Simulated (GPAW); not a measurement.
### A 9-layer slab of Ir(110): simulated STM images

The cell holds 9 atoms: 9 Ir. Cell: a = 3.840 Å, b = 2.715 Å, c = 26.861 Å, α = 90.0°, β = 90.0°, γ = 90.0°. Vacuum lies along c.

```xyz
9
Lattice="3.8400 0.0000 0.0000 0.0000 2.7153 0.0000 0.0000 0.0000 26.8612" Properties=species:S:1:pos:R:3
Ir    0.0000    0.0000    8.0000
Ir    1.9200    1.3576    9.3576
Ir    0.0000    0.0000   10.7153
Ir    1.9200    1.3576   12.0729
Ir    0.0000    0.0000   13.4441
Ir    1.9200    1.3576   14.7917
Ir    0.0000    0.0000   16.1606
Ir    1.9200    1.3576   17.6003
Ir    0.0000    0.0000   18.8043
```

```
method                              : GPAW, PAW setups; slab in vacuum (and 1 further level or step)
program                             : GPAW 26.7.0
settings of one run                 : mode pw, cutoff 400 eV, PBE, k mesh (8, 12), fermi-dirac smearing, smearing width 0.1 eV, nbands 160, dipole on, probe 5.8 Å, height 3 Å, STM (-1.5, 2) V
cost                                : 2 runs, 80 min in all on 1 thread of Intel Xeon 6975P-C (Granite Rapids), shared host (the runs of this entry)
notes                               : The images are of Tersoff-Hamann type: an s-wave tip, no tip-sample forces, heights closer than in a microscope. The in-plane lattice was kept as typed, which isn’t the functional’s own and leaves some strain; spin-orbit coupling and temperature are left out.
work function, upper and lower face : 4.998 and 5.077 eV
dipole along the normal             : 0.00464 e Å
corrugation at -1.5 V               : 0.360 Å
corrugation at 2 V                  : 0.516 Å
```

The corrugation at constant current is largest at 2 V, where the tip height varies by 0.52 Å over the cell. Negative sample bias images filled states, positive bias empty ones. The two faces differ by 0.079 eV, the step that the slab's dipole makes (e p/(ε0 A) gives 0.080 eV), so the dipole layer is needed. The lowest atoms were held at bulk positions, which alone makes the faces unlike.

[Logs are printed without paths, hosts, clocks, repeated set-up lines and the standing remarks that a program may print on its own settings, such as how far it seeks lower states.]

[Hosts, paths, dates, database ids (printed as entryN), source tags and the programs' standing remarks are cut or masked in the printed files.]
